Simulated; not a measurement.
# Fe(100) with 4 thermally displaced layers, 2x2: scattering by thermal displacements, part 3 of 3

How much do lattice vibrations at 300 K scatter the electrons of Fe? Layers with random displacements are laid between perfect leads, and the resistance is followed against their length. The measured value for the pure metal at this temperature is 9.98 µΩ cm (CRC Handbook of Chemistry and Physics, 84th ed., 2003, Electrical Resistivity of Pure Metals).

unnamed code; plane-wave DFT, PBE, PAW files, collinear spin; ballistic transport by layer matching (Landauer), zero bias; PAW set soft_1.

So far. Step 3 (With 8 displaced layers): Nearest the Fermi level spin up passes 6.30 of 7.97 channels of the lower lead and spin down 2.89 of 3.59.

**4. With 12 displaced layers**

Each atom of 12 layers is moved at random, by amounts drawn from a normal law 0.0614 Å wide in each direction from the Debye model (470 K) at 300 K. A fresh draw is used; the growth of the resistance with length is what counts.

System of this step: Fe(100) with 12 thermally displaced layers, 2x2. The cell holds 88 atoms: 88 Fe. Its edges and angles: a = 5.733 Å, b = 5.733 Å, c = 31.531 Å, α = 90.0°, β = 90.0°, γ = 90.0°. It derives from Fe. Regions: lead, 40 atoms (40 Fe); scattering region, 48 atoms (48 Fe). The structure is stacked along c, and the current runs across the ab planes.

Input file input.yaml:

```yaml
crystal:
  lattice:
    - [5.733, 0.0, 0.0]
    - [0.0, 5.733, 0.0]
    - [0.0, 0.0, 31.5315]
  atoms:
    - { symbol: Fe, position: [0.0, 0.0, 0.0227272727], spin: 3.0 }
    - { symbol: Fe, position: [0.0, 0.5, 0.0227272727], spin: 3.0 }
    - { symbol: Fe, position: [0.5, 0.0, 0.0227272727], spin: 3.0 }
    - { symbol: Fe, position: [0.5, 0.5, 0.0227272727], spin: 3.0 }
    - { symbol: Fe, position: [0.25, 0.25, 0.0681818182], spin: 3.0 }
    - { symbol: Fe, position: [0.25, 0.75, 0.0681818182], spin: 3.0 }
    - { symbol: Fe, position: [0.75, 0.25, 0.0681818182], spin: 3.0 }
    - { symbol: Fe, position: [0.75, 0.75, 0.0681818182], spin: 3.0 }
    - { symbol: Fe, position: [0.0, 0.0, 0.1136363636], spin: 3.0 }
    - { symbol: Fe, position: [0.0, 0.5, 0.1136363636], spin: 3.0 }
    - { symbol: Fe, position: [0.5, 0.0, 0.1136363636], spin: 3.0 }
    - { symbol: Fe, position: [0.5, 0.5, 0.1136363636], spin: 3.0 }
    - { symbol: Fe, position: [0.25, 0.25, 0.1590909091], spin: 3.0 }
    - { symbol: Fe, position: [0.25, 0.75, 0.1590909091], spin: 3.0 }
    - { symbol: Fe, position: [0.75, 0.25, 0.1590909091], spin: 3.0 }
    - { symbol: Fe, position: [0.75, 0.75, 0.1590909091], spin: 3.0 }
    - { symbol: Fe, position: [0.0, 0.0, 0.2045454545], spin: 3.0 }
    - { symbol: Fe, position: [0.0, 0.5, 0.2045454545], spin: 3.0 }
    - { symbol: Fe, position: [0.5, 0.0, 0.2045454545], spin: 3.0 }
    - { symbol: Fe, position: [0.5, 0.5, 0.2045454545], spin: 3.0 }
    - { symbol: Fe, position: [0.2273307214, 0.2361861176, 0.2494078295], spin: 3.0 }
    - { symbol: Fe, position: [0.2488372662, 0.7375230077, 0.2506405016], spin: 3.0 }
    - { symbol: Fe, position: [0.7613124304, 0.2548336849, 0.2504374862], spin: 3.0 }
    - { symbol: Fe, position: [0.7588758391, 0.7543342699, 0.2477741107], spin: 3.0 }
    - { symbol: Fe, position: [0.9978292228, 0.0138385522, 0.2932382006], spin: 3.0 }
    - { symbol: Fe, position: [0.0006676063, 0.4958299427, 0.2937048075], spin: 3.0 }
    - { symbol: Fe, position: [0.4891599282, 0.0010825964, 0.2960689919], spin: 3.0 }
    - { symbol: Fe, position: [0.5033116096, 0.4845034244, 0.2948919454], spin: 3.0 }
    - { symbol: Fe, position: [0.2537049122, 0.2601464931, 0.3422194461], spin: 3.0 }
    - { symbol: Fe, position: [0.2589120804, 0.7617574988, 0.3425144697], spin: 3.0 }
    - { symbol: Fe, position: [0.7412638483, 0.2506219959, 0.3395195689], spin: 3.0 }
    - { symbol: Fe, position: [0.7244788569, 0.7319866997, 0.344979265], spin: 3.0 }
    - { symbol: Fe, position: [0.9880264701, 0.9759724305, 0.3852240798], spin: 3.0 }
    - { symbol: Fe, position: [0.0162922518, 0.4995182093, 0.3871587703], spin: 3.0 }
    - { symbol: Fe, position: [0.4971031389, 0.9991080737, 0.388831649], spin: 3.0 }
    - { symbol: Fe, position: [0.5085302706, 0.4990756826, 0.3881009222], spin: 3.0 }
    - { symbol: Fe, position: [0.2615145563, 0.2476513008, 0.4323442337], spin: 3.0 }
    - { symbol: Fe, position: [0.2527233325, 0.7428381837, 0.4340606242], spin: 3.0 }
    - { symbol: Fe, position: [0.748209786, 0.2433614383, 0.4285529607], spin: 3.0 }
    - { symbol: Fe, position: [0.7364392818, 0.7663472462, 0.4295968139], spin: 3.0 }
    - { symbol: Fe, position: [0.0046033363, 0.996065468, 0.4782690289], spin: 3.0 }
    - { symbol: Fe, position: [0.0064545357, 0.4916809205, 0.4767040401], spin: 3.0 }
    - { symbol: Fe, position: [0.5010647531, 0.0012275544, 0.477217177], spin: 3.0 }
    - { symbol: Fe, position: [0.4966428623, 0.506745082, 0.4798390482], spin: 3.0 }
    - { symbol: Fe, position: [0.2557923377, 0.2420682725, 0.5234987629], spin: 3.0 }
    - { symbol: Fe, position: [0.2506548245, 0.7549470574, 0.5263218756], spin: 3.0 }
    - { symbol: Fe, position: [0.7477071629, 0.2498767388, 0.5209997143], spin: 3.0 }
    - { symbol: Fe, position: [0.7469034734, 0.7439006831, 0.5258444806], spin: 3.0 }
    - { symbol: Fe, position: [0.0032575516, 0.993871024, 0.5719413115], spin: 3.0 }
    - { symbol: Fe, position: [0.9857669429, 0.5092297356, 0.5701619293], spin: 3.0 }
    - { symbol: Fe, position: [0.5061507111, 0.9972013547, 0.5679296973], spin: 3.0 }
    - { symbol: Fe, position: [0.4963193613, 0.5084239888, 0.5636440057], spin: 3.0 }
    - { symbol: Fe, position: [0.2445212569, 0.2516283147, 0.6125039861], spin: 3.0 }
    - { symbol: Fe, position: [0.230521731, 0.7473977181, 0.6121649513], spin: 3.0 }
    - { symbol: Fe, position: [0.7585760898, 0.2649753192, 0.6137715482], spin: 3.0 }
    - { symbol: Fe, position: [0.7292728745, 0.7478975091, 0.6118357381], spin: 3.0 }
    - { symbol: Fe, position: [0.0073088398, 0.0181265566, 0.6597094029], spin: 3.0 }
    - { symbol: Fe, position: [0.0218108111, 0.5162307812, 0.660448069], spin: 3.0 }
    - { symbol: Fe, position: [0.4907811245, 0.002238554, 0.6564815529], spin: 3.0 }
    - { symbol: Fe, position: [0.5123341492, 0.502558386, 0.6620113908], spin: 3.0 }
    - { symbol: Fe, position: [0.2545034373, 0.2306644003, 0.7060802086], spin: 3.0 }
    - { symbol: Fe, position: [0.2615147408, 0.7693885042, 0.7029364066], spin: 3.0 }
    - { symbol: Fe, position: [0.7416876426, 0.2522709245, 0.702775227], spin: 3.0 }
    - { symbol: Fe, position: [0.7368000971, 0.7397914776, 0.7098641351], spin: 3.0 }
    - { symbol: Fe, position: [0.9946480503, 0.9904512915, 0.7493535085], spin: 3.0 }
    - { symbol: Fe, position: [0.0012063574, 0.5149743112, 0.752046036], spin: 3.0 }
    - { symbol: Fe, position: [0.5095609224, 0.0015771045, 0.7505047974], spin: 3.0 }
    - { symbol: Fe, position: [0.4942538101, 0.4849513065, 0.7541684367], spin: 3.0 }
    - { symbol: Fe, position: [0.25, 0.25, 0.7954545455], spin: 3.0 }
    - { symbol: Fe, position: [0.25, 0.75, 0.7954545455], spin: 3.0 }
    - { symbol: Fe, position: [0.75, 0.25, 0.7954545455], spin: 3.0 }
    - { symbol: Fe, position: [0.75, 0.75, 0.7954545455], spin: 3.0 }
    - { symbol: Fe, position: [0.0, 0.0, 0.8409090909], spin: 3.0 }
    - { symbol: Fe, position: [0.0, 0.5, 0.8409090909], spin: 3.0 }
    - { symbol: Fe, position: [0.5, 0.0, 0.8409090909], spin: 3.0 }
    - { symbol: Fe, position: [0.5, 0.5, 0.8409090909], spin: 3.0 }
    - { symbol: Fe, position: [0.25, 0.25, 0.8863636364], spin: 3.0 }
    - { symbol: Fe, position: [0.25, 0.75, 0.8863636364], spin: 3.0 }
    - { symbol: Fe, position: [0.75, 0.25, 0.8863636364], spin: 3.0 }
    - { symbol: Fe, position: [0.75, 0.75, 0.8863636364], spin: 3.0 }
    - { symbol: Fe, position: [0.0, 0.0, 0.9318181818], spin: 3.0 }
    - { symbol: Fe, position: [0.0, 0.5, 0.9318181818], spin: 3.0 }
    - { symbol: Fe, position: [0.5, 0.0, 0.9318181818], spin: 3.0 }
    - { symbol: Fe, position: [0.5, 0.5, 0.9318181818], spin: 3.0 }
    - { symbol: Fe, position: [0.25, 0.25, 0.9772727273], spin: 3.0 }
    - { symbol: Fe, position: [0.25, 0.75, 0.9772727273], spin: 3.0 }
    - { symbol: Fe, position: [0.75, 0.25, 0.9772727273], spin: 3.0 }
    - { symbol: Fe, position: [0.75, 0.75, 0.9772727273], spin: 3.0 }
magnetization:
  spin_polarized: true
kpoints:
  mp_grid: { grid: [4, 4, 1] }
hamiltonian:
  xc: pbe
  pseudopotentials: { kind: paw, paw: { folder: soft_1 } }
scf:
  occupations: { method: fermi_dirac, width: 0.1 }
output:
  transmission: { leads: [[0, 4]], kmesh: [8, 8], e_range: [-0.05, 0.05], de: 0.05 }
  write_potential: true
  write_density: true
  volumetric_format: npy
```

Started as:

```
> dft run input.yaml --threads 4 --pin off --max-ram 15360MiB --backend cpu --events-out ev --progress --plain --runs-dir out
```

Numbers of over 12 decimals in the logs are rounded to 6 here.

Log:

```text
[...]
Crystal: 88 atoms, lattice volume = 1036.355 Å³
Basis set: ecut = 420 eV, 20349 PW (Γ)
Bands: 1004, of which v1, the nominal top of the filled ones, is band 704 counted from 1 (703 counted from 0)
Symmetry: 1 space group operations
[...]
k-points: 10 of 16 (time reversal used)
[...]
Starting moments: Σ|m| = 264 μB on 88 of 88 sites
[...]
iter 1 solved again at ethr=1.91e-3 eV; its pass at ethr=3.10e-3 eV (dr2=2.69e1 eV) is discarded
[...]
SCF iter   2: F=—  HF=-394270.312703 eV  |F-HF|=—  |Δ(HF+E_count)|=    6.72e0  Δρ=4.27e-2 (↑4.27e-2 ↓3.16e-2)  dr2=1.29e1  dr2_m=1.04e1  M=212.214 μB ∫|m|=215.741 μB  β_m=0.30  ethr=1.91e-3  ⟨swp⟩=2.5  Hψ=23469  notcnv=0  defer=2289
spin-set hold released at iteration 2 (site moments show no strong build): the magnetisation degrees of freedom join the quasi-Newton model from the next iteration; the mixer history was kept
SCF iter   3: F=—  HF=-394274.900344 eV  |F-HF|=—  |Δ(HF+E_count)|=    4.59e0  Δρ=3.06e-2 (↑2.98e-2 ↓3.06e-2)  dr2=1.74e1  dr2_m=6.09e0  M=209.649 μB ∫|m|=214.782 μB  β_m=0.08  ethr=9.17e-4  ⟨swp⟩=2.4  Hψ=25585  notcnv=0  defer=2908
[...]
SCF iter  31: F=-394280.746289 eV  HF=-394280.746289 eV  |F-HF|=9.67e-8  |Δ(HF+E_count)|=   1.76e-8  Δρ=1.59e-6 (↑1.16e-6 ↓1.59e-6)  dr2=9.85e-8  dr2_m=2.66e-9  M=194.360 μB ∫|m|=205.633 μB  ethr=7.10e-12  ⟨swp⟩=1.0  Hψ=42597  notcnv=0
SCF 1 converged in 31 iterations: F = -394280.746289 eV  dr2 = 9.85e-8
[...]
transmission: 272 of 2720 steps passed
transmission: 544 of 2720 steps passed
[...]
transmission: 2720 of 2720 steps passed
[...]
SCF converged after 31 iterations
Magnetization: 194.3603 μB (801.1802 up, 606.8198 down)
Absolute magnetization: 205.6485 μB (∫|ρ↑−ρ↓|, with the PAW one-centre terms)
[...]
Per-site moments (μB) at R_I (Å): [(2.267300, 1.024016), (2.267610, 1.024016), (2.268743, 1.024016), (2.270781, 1.024016), (2.269489, 1.024016), (2.271239, 1.024016), (2.270375, 1.024016), (2.272208, 1.024016), (2.266655, 1.024016), (2.267417, 1.024016), (2.281240, 1.024016), (2.281904, 1.024016), (2.265269, 1.024016), (2.278379, 1.024016), (2.269883, 1.024016), (2.282734, 1.024016), (2.150814, 0.970301), (2.185779,  [...]
Free energy (F): -394280.746289 eV
[...]
Internal energy: -394277.927212 eV  (E = F + TS)
E sigma→0 (E₀):  -394279.336751 eV
Entropy (-TS):   -2.819077 eV (-32.035 meV/atom)
Fermi energy:    17.637543 eV
[...]
--- Band table (eV; the first three rows and the last of 20) ---
  k-point 0 ↑: bands = [... 700 lower, 16.7054, 16.7083, 16.7150, 16.7165, 16.7193, 16.7199, 16.7250, 16.7278, ... 296 higher]
  k-point 1 ↑: bands = [... 700 lower, 16.6712, 16.6839, 16.6866, 16.6895, 16.6969, 16.7014, 16.7084, 16.7123, ... 296 higher]
  k-point 2 ↑: bands = [... 700 lower, 16.6528, 16.6548, 16.6568, 16.6640, 16.6643, 16.6688, 16.6728, 16.6772, ... 296 higher]
  k-point 9 ↓: bands = [... 700 lower, 19.1939, 19.1944, 19.2030, 19.2083, 19.2170, 19.2292, 19.2355, 19.2378, ... 296 higher]
--- Transmission ---
  basis      : 293 plane waves across, 40 finite elements along
  points     : 34, standing for a mesh of 8 x 8
[...]
channels       : 7.968750e0 up, 3.593750e0 down
[...]
junction   : crystal 0 to crystal 0, 1.43 to 30.10 Å
    transmission   : 5.606750e0 up, 2.554234e0 down
[...]
```

It took 1.5 h on 4 threads of Intel Xeon Platinum 8259CL at 2.50GHz (Skylake/Cascade Lake), shared host; peak memory 11 GiB.

This step gave:

```
free energy                  : -394280.7463 eV
energy at zero smearing      : -394279.3368 eV
Fermi energy                 : 17.64 eV
magnetization                : 194.4 μB
absolute magnetization       : 205.6 μB
transmission, spin up        : 5.607
transmission, spin down      : 2.554
step of the lead's potential : 6.1 meV
```

Per spin. Transmission, zone mean against energy, zero at the Fermi level:

```tsv
energy (eV)	T up	T down
-0.0500	5.46	2.61
0.0000	5.61	2.55
0.0500	5.34	2.45
```

Nearest the Fermi level spin up passes 5.61 of 7.97 channels of the lower lead and spin down 2.55 of 3.59.

**5. The fit**

This step: plane-wave DFT, PBE, PAW files, collinear spin; ballistic transport by layer matching (Landauer), zero bias; resistivity from the slope of the area resistance; PAW set soft_1.

This step gave:

```
resistivity           : 20.11 µΩ cm
intercept             : -0.02885 fΩ m²
scatter about the fit : 6.95e-4 fΩ m²
```

Resistance, by row:

```tsv
run	length (Å)	T	channels N	RA (fΩ m²)	RA, spin up	RA, spin down
n4	5.733	10.25	11.45	0.08693	0.1268	0.2767
n8	11.47	9.001	11.44	0.2007	0.2951	0.6278
n12	17.2	8.009	11.44	0.3175	0.467	0.9918
```

The area resistance by length of the displaced region:

```tsv
length of the displaced region (Å)	area resistance (fΩ m²)
5.73	0.0869
11.47	0.201
17.20	0.318
```

The area resistance goes from 0.087 to 0.32 fΩ m² between 5.7 and 17.2 Å, a slope of 20 µΩ cm.

By hand from the end points: (0.3175 − 0.08693) fΩ m² / (17.20 − 5.73) Å = 20 µΩ cm, since 1 fΩ m² per Å is 1000 µΩ cm.

**6. What came out**

```
resistivity from the slope  : 20.1 µΩ cm
area resistance over 5.73 Å : 0.0869 fΩ m²
area resistance over 11.5 Å : 0.201 fΩ m²
area resistance over 17.2 Å : 0.318 fΩ m²
```

What this shows: The slope gives 20 µΩ cm. The points scatter by 7.0e-4 fΩ m² about the line, with one random draw a length in a 2x2 cell, so the slope is a rough value. The mean square of the displacements drawn is 0.78, 0.91 and 1.0 of the nominal one at the three lengths; with each resistance scaled back by that, the slope is 17 µΩ cm, the value used below. Read with a model of isotropic scattering on a spherical Fermi surface and the lead's 1.3×10¹⁵ S/m², this slope means a mean free path near 35 Å; over these lengths the model's slope is 1.08 times its bulk resistivity, which would be 16 µΩ cm. Uncorrelated displacements put too much weight on short waves, which scatter strongly; with the sideways repeat of a small cell, one draw and three short lengths, the method is good to a factor of two or three. Spin disorder, a large part of this metal's resistivity when warm, is absent. The measured value is 9.98 µΩ cm (CRC Handbook of Chemistry and Physics, 84th ed., 2003, Electrical Resistivity of Pure Metals); the scaled slope is 1.7 times that and the corrected value 1.6: clearly high. One magnetic start was tried, and the two spins conduct in parallel without mixing. A lead's potential steps by up to 42 meV from period to period, which the log calls too much, so longer leads could move the result.

[Logs are printed without paths, hosts, clocks, repeated set-up lines and the standing remarks that a program may print on its own settings, such as how far it seeks lower states.]

[Hosts, paths, dates, database ids (printed as entryN), source tags and the programs' standing remarks are cut or masked in the printed files.]
